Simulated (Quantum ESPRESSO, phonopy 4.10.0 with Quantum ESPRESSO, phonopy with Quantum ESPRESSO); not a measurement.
# WSe2, 1 layer: phonons by finite displacements, part 2 of 2

How does WSe2, 1 layer vibrate?

Quantum ESPRESSO 7.5; DFT LDA, plane waves, GBRV ultrasoft pseudopotentials (first level; the others are named where they enter).

So far. Step 4 (From forces to phonons, Quantum ESPRESSO LDA (own cell)): The lowest mode on the 3×3×1 mesh, acoustic ones at Γ apart, lies at 89 cm⁻¹.

### 7. Force constants by phonopy, Quantum ESPRESSO PBEsol (own cell)

Level of this step: DFT PBEsol, plane waves, GBRV ultrasoft pseudopotentials (phonopy 4.10.0 with Quantum ESPRESSO).

Input file phonons.py:

```python
import numpy as np
import phonopy

ph = phonopy.load('phonopy_disp.yaml', produce_fc=False, is_nac=False)
f = np.load('forces.npy')
ph.forces = f - f.mean(axis=1, keepdims=True)
ph.produce_force_constants()
ph.symmetrize_force_constants()
ph.run_mesh([3, 3, 1], is_gamma_center=True)
for q, w, x in zip(ph.mesh.qpoints, ph.mesh.weights, ph.mesh.frequencies):
    print('q', np.round(q, 4), 'weight', w, 'THz', np.round(x, 3))
ph.run_mesh([15, 15, 1], is_gamma_center=True)
ph.run_thermal_properties(temperatures=[100, 300], cutoff_frequency=0.05)
for t, F, S, C in zip(*ph.thermal_properties.thermal_properties):
    print(f'T {t:.0f} K  F {F:.3f} kJ/mol  S {S:.3f} J/K/mol  Cv {C:.3f} J/K/mol')
```

Run with:

```bash
python phonons.py
```

What it wrote:

```text
q [0. 0. 0.] weight 1 THz [-0.    -0.     0.     5.209  5.209  7.413  7.413  7.456  9.273]
q [0.3333 0.     0.    ] weight 6 THz [2.644 2.699 3.756 5.626 6.42  6.624 7.292 7.993 8.071]
q [0.3333 0.3333 0.    ] weight 2 THz [2.947 3.673 4.198 6.207 6.347 6.39  7.605 7.63  7.748]
T 100 K  F 9.064 kJ/mol  S 28.559 J/K/mol  Cv 42.178 J/K/mol
T 300 K  F -3.773 kJ/mol  S 92.972 J/K/mol  Cv 69.273 J/K/mol
```

Numbers from this step:

- mean frequency: 188 cm⁻¹
- highest optical zone-centre mode (no LO-TO term): 309.3 cm⁻¹
- lowest optical zone-centre mode: 173.8 cm⁻¹
- lowest mode on the q mesh (acoustic ones at the zone centre apart): 88.2 cm⁻¹
- zero-point energy per atom: 34.96 meV
- heat capacity at 300 K: 23.13 J/(mol atoms K)
- vibrational entropy at 300 K: 31.16 J/(mol atoms K)

No LO-TO term; unit eigenvectors of the mass-weighted matrix. The modes at Γ (shares of kinetic energy by element, %):

```
mode  frequency (cm⁻¹)  W %  Se %
   1               0.0   54    46
   2               0.0   54    46
   3               0.0   54    46
   4             173.8    0   100
   5             173.8    0   100
   6             247.3   46    54
   7             247.3   46    54
   8             248.7    0   100
   9             309.3   46    54
```

Frequencies (cm⁻¹) at each irreducible wavevector; negative means imaginary. Frequencies by wavevector:

```
  q (fractions)  star  mode 1  mode 2  mode 3  mode 4  mode 5  mode 6  mode 7  mode 8  mode 9
          0 0 0     1       0       0       0   173.8   173.8   247.3   247.3   248.7   309.3
     0.3333 0 0     6    88.2   90.04   125.3   187.7   214.2     221   243.2   266.6   269.2
0.3333 0.3333 0     2   98.29   122.5     140     207   211.7   213.2   253.7   254.5   258.4
```

Phonopy, no LO-TO term. Phonon branches along the path, in cm⁻¹:

```
  point  branch 1  branch 2  branch 3  branch 4  branch 5  branch 6  branch 7  branch 8  branch 9
      Γ         0         0         0       174       174       247       247       249       309
halfway        64        73       109       183       205       222       245       266       282
      M       101       119       131       193       212       226       241       261       265
halfway       104       120       131       203       211       218       249       258       262
      K        98       122       140       207       212       213       254       254       258
halfway        75        85       115       188       209       219       246       265       276
      Γ         0         0         0       174       174       247       247       249       309
```

The phonon branches as a text plot (rows in cm⁻¹):

```
    303 |******                                           *******
    290 |      ***                                    ****
    277 |         ****                              **
    264 |    ***********************************************
    251 |***********             ********************************
    238 | *****     *************                           ****
    226 |      ********************                 ********
    213 |           **********************************
    200 |        ***           ******         ****    ****
    187 |    **** *************                   ******  ****
    174 |*********                                      *********
    161 |
    148 |
    135 |               **********************
    122 |           ****   *************************
    110 |         **     **      ****         **    ****
     97 |        *      *********    *********  ****
     84 |      **   ****                          ****  **
     71 |         ****                              ****  **
     58 |    *******                                  ****
     45 |   ***  *                                      ******
     32 |   *  **                                         ****
     19 | *****                                             ****
      6 |***                                                  ***
         Γ                   M           K                      Γ
```

The phonon density of states has structure finer than the step of the table below, so its rows give means over 10 cm⁻¹, whole bins alone (the curve runs from -10 to 329 cm⁻¹). Peaks (cm⁻¹: height): Se 100.7: 0.0308, 192.3: 0.0486, 213.6: 0.122, 245.6: 0.0584, 264.7: 0.0990; W 102.9: 0.0462, 128.4: 0.0347, 245.6: 0.0533, 262.6: 0.0516.

Phonopy on the run's constants, 19x19x1 mesh, Gaussian sigma 2.4 cm-1. Table of phonon density of states by wavenumber; means over each step; values in 1/cm⁻¹/cell:

```
wavenumber (cm⁻¹)       Se        W
                0   4.2e-4   4.9e-4
               10  0.00112  0.00127
               20  0.00226  0.00251
               30  0.00383  0.00420
               40  0.00364  0.00387
               50  0.00476  0.00519
               60  0.00594  0.00624
               70  0.00834  0.00901
               80  0.00878  0.00946
               90   0.0130   0.0147
              100   0.0252   0.0358
              110   0.0147   0.0194
              120   0.0194   0.0259
              130   0.0175   0.0263
              140  0.00317  0.00348
              150   1.9e-5   2.1e-5
              160   1.0e-6        0
              170  0.00483   3.9e-6
              180   0.0278   7.3e-5
              190   0.0427   2.4e-4
              200   0.0368   4.1e-4
              210   0.0816   6.4e-4
              220   0.0803  0.00258
              230   0.0158  0.00182
              240   0.0219   0.0183
              250   0.0380   0.0334
              260   0.0667   0.0395
              270   0.0349   0.0202
              280  0.00588  0.00557
              290  0.00474  0.00432
              300  0.00407  0.00359
              310  0.00167  0.00145
              320   6.7e-6   5.9e-6
```

Harmonic thermodynamic functions per atom, summed by phonopy over a mesh off the zone centre; melting is ignored. Thermodynamic functions:

```
T (K)  F_vib (meV/atom)  S (J/mol-atom/K)  C_V (J/mol-atom/K)
    0             34.96                 0                   0
   50             34.43             2.987               5.611
  100             31.22             9.647                14.1
  200             14.42             22.14               21.15
  300            -13.44             31.16               23.13
  400            -49.39             37.93               23.89
  500            -91.59             43.31               24.26
  600            -138.8             47.75               24.47
  700            -190.3             51.53               24.59
  800            -245.5             54.82               24.67
  900            -303.9             57.73               24.73
 1000            -365.1             60.34               24.77
```

The highest optical mode at Γ goes from 313 cm⁻¹ in the first level to 309 cm⁻¹, in a cell 1.4 % larger, which alone would push it that way.

### 8. The two compared: Quantum ESPRESSO LDA GBRV ultrasoft 40 (own cell) and Quantum ESPRESSO PBEsol GBRV ultrasoft 40 (own cell)

Modes are matched by rank at each shared wavevector, so modes of unlike symmetry can be paired where their order differs.

Numbers from this step:

* root-mean-square difference: 3.18 cm⁻¹
* largest difference: 4.68 cm⁻¹
* root-mean-square difference on the path: 3.1 cm⁻¹
* largest difference on the path: 4.7 cm⁻¹

The 12 of 24 modes that differ most. Frequencies side by side:

```
q (reciprocal lattice)  mode  Quantum ESPRESSO LDA GBRV ultrasoft 40 (own cell) (cm⁻¹)  Quantum ESPRESSO PBEsol GBRV ultrasoft 40 (own cell) (cm⁻¹)
                 0 0 0     6                                                     250.8                                                        247.3
                 0 0 0     7                                                     250.8                                                        247.3
                 0 0 0     8                                                     251.9                                                        248.7
                 0 0 0     9                                                     313.3                                                        309.3
            0.3333 0 0     6                                                     224.3                                                          221
            0.3333 0 0     7                                                       247                                                        243.2
            0.3333 0 0     8                                                     270.8                                                        266.6
            0.3333 0 0     9                                                     273.4                                                        269.2
       0.3333 0.3333 0     4                                                     210.3                                                          207
       0.3333 0.3333 0     7                                                       258                                                        253.7
       0.3333 0.3333 0     8                                                     259.2                                                        254.5
       0.3333 0.3333 0     9                                                     262.7                                                        258.4
```

Lines: Quantum ESPRESSO LDA GBRV ultrasoft 40 (own cell). Phonon branches along the path, in cm⁻¹:

```
  point  branch 1  branch 2  branch 3  branch 4  branch 5  branch 6  branch 7  branch 8  branch 9
      Γ         0         0         0       176       176       251       251       252       313
halfway        65        74       111       185       208       225       249       270       286
      M       102       121       133       196       216       230       245       265       270
halfway       105       121       133       206       214       221       253       262       266
      K        99       124       142       210       215       216       258       259       263
halfway        76        87       116       191       212       222       250       270       280
      Γ         0         0         0       176       176       251       251       252       313
```

The same for Quantum ESPRESSO PBEsol GBRV ultrasoft 40 (own cell):

```
point  branch 1  branch 2  branch 3  branch 4  branch 5  branch 6  branch 7  branch 8  branch 9
    Γ         0         0         0       174       174       247       247       249       309
    M       101       119       131       193       212       226       241       261       265
    K        98       122       140       207       212       213       254       254       258
    Γ         0         0         0       174       174       247       247       249       309
```

The first set of phonon branches as a text plot (rows in cm⁻¹):

```
    307 |******                                           *******
    294 |      ***                                    ****
    281 |         ****                              **
    268 |    *************************************************
    255 |***********             ********************************
    242 | *****     *************                           ****
    228 |      ********************                 ********
    215 |           **********************************
    202 |        ***          *******         ****    ****
    189 |    *****************                    ******  ****
    176 |********                                       *********
    163 |
    150 |
    137 |               **********************
    124 |           ****   *************************
    111 |         **     **      ****         **    ****
     98 |        *      *********    *********  ****
     85 |      **   ****                          ****  **
     72 |         **                                ****  **
     59 |    *******                                  ****
     46 |   ***  *                                      ******
     33 |   *  **                                         ****
     20 | *****                                             ****
      7 |***                                                  ***
         Γ                   M           K                      Γ
```

Differences on the mesh leave out the acoustic modes at Γ and count each listed wavevector once.

The largest difference on the solved modes is 4.7 cm⁻¹, 1.5 % of the first level's highest frequency, between 259 and 254 cm⁻¹ as paired by rank.

### 9. The ladder

Results and cost are set side by side.

No LO-TO term in any row. Ladder, by row:

```
                                               level  volume (Å³/atom)  highest (cm⁻¹)  mean (cm⁻¹)  softest on the mesh (cm⁻¹)  zero-point energy (eV/cell)  CPU time (s)  supercell
   Quantum ESPRESSO LDA GBRV ultrasoft 40 (own cell)              55.9           313.3        190.9                        89.5                       0.1065         10841      3x3x1
Quantum ESPRESSO PBEsol GBRV ultrasoft 40 (own cell)             56.68           309.3          188                        88.2                       0.1049         11046      3x3x1
```

The highest mode spans 309.3 to 313.3 cm⁻¹ over the rows.

### 10. Outcome

```json
{
 "space group after relaxation": "P-6m2",
 "highest optical zone-centre mode (no LO-TO term) (first level)": "313.3 cm⁻¹",
 "lowest mode on the q mesh (acoustic ones at the zone centre apart) (first level)": "89.5 cm⁻¹",
 "zero-point energy per atom (first level)": "35.5 meV",
 "heat capacity at 300 K (first level)": "23.1 J/(mol atoms K)",
 "highest frequency, Quantum ESPRESSO LDA GBRV ultrasoft 40 (own cell)": "313.3 cm⁻¹",
 "highest frequency, Quantum ESPRESSO PBEsol GBRV ultrasoft 40 (own cell)": "309.3 cm⁻¹"
}
```

What this shows: Each in its own relaxed cell, Quantum ESPRESSO PBEsol GBRV ultrasoft 40 misses Quantum ESPRESSO LDA GBRV ultrasoft 40 by 1.0 % of its highest frequency (root mean square). With Quantum ESPRESSO LDA, WSe2 is stable on the wavevectors solved, and its spectrum reaches 313 cm⁻¹. Where modes are paired by rank, a crossing of modes can hide larger changes than these shares show. These are harmonic frequencies at zero temperature: anharmonic shifts and linewidths and thermal expansion are left out. Spin-orbit coupling is left out, which can matter for the heavy elements here. The sheet is repeated along c with vacuum between and no cut of the Coulomb interaction; the bending branch near Γ is rough. The cell holds a single layer. Volumes include the vacuum, so their changes are changes of area.

Measured cost of this study's runs, whether or not they are used above (Quantum ESPRESSO, WSe2), all on 8 threads of Arm Neoverse V1, shared host:

| run | level | atoms | k-mesh | supercell | wall time |
| --- | --- | --- | --- | --- | --- |
| relax cell and atoms | LDA | 3 | 9×9×1 | – | 87 s |
| forces on displaced supercells | LDA | 3 in the unit cell | 3×3×1 | 3×3×1 | 21 min |
| forces on displaced supercells | PBEsol | 3 in the unit cell | 3×3×1 | 3×3×1 | 21 min |

[Host names and launcher messages were left out of these logs when they were recorded.]

[Logs are printed without paths, hosts, clocks, repeated set-up lines and the standing remarks that a program may print on its own settings, such as how far it seeks lower states.]

[Hosts, paths, dates, database ids (printed as entryN), source tags and the programs' standing remarks are cut or masked in the printed files.]
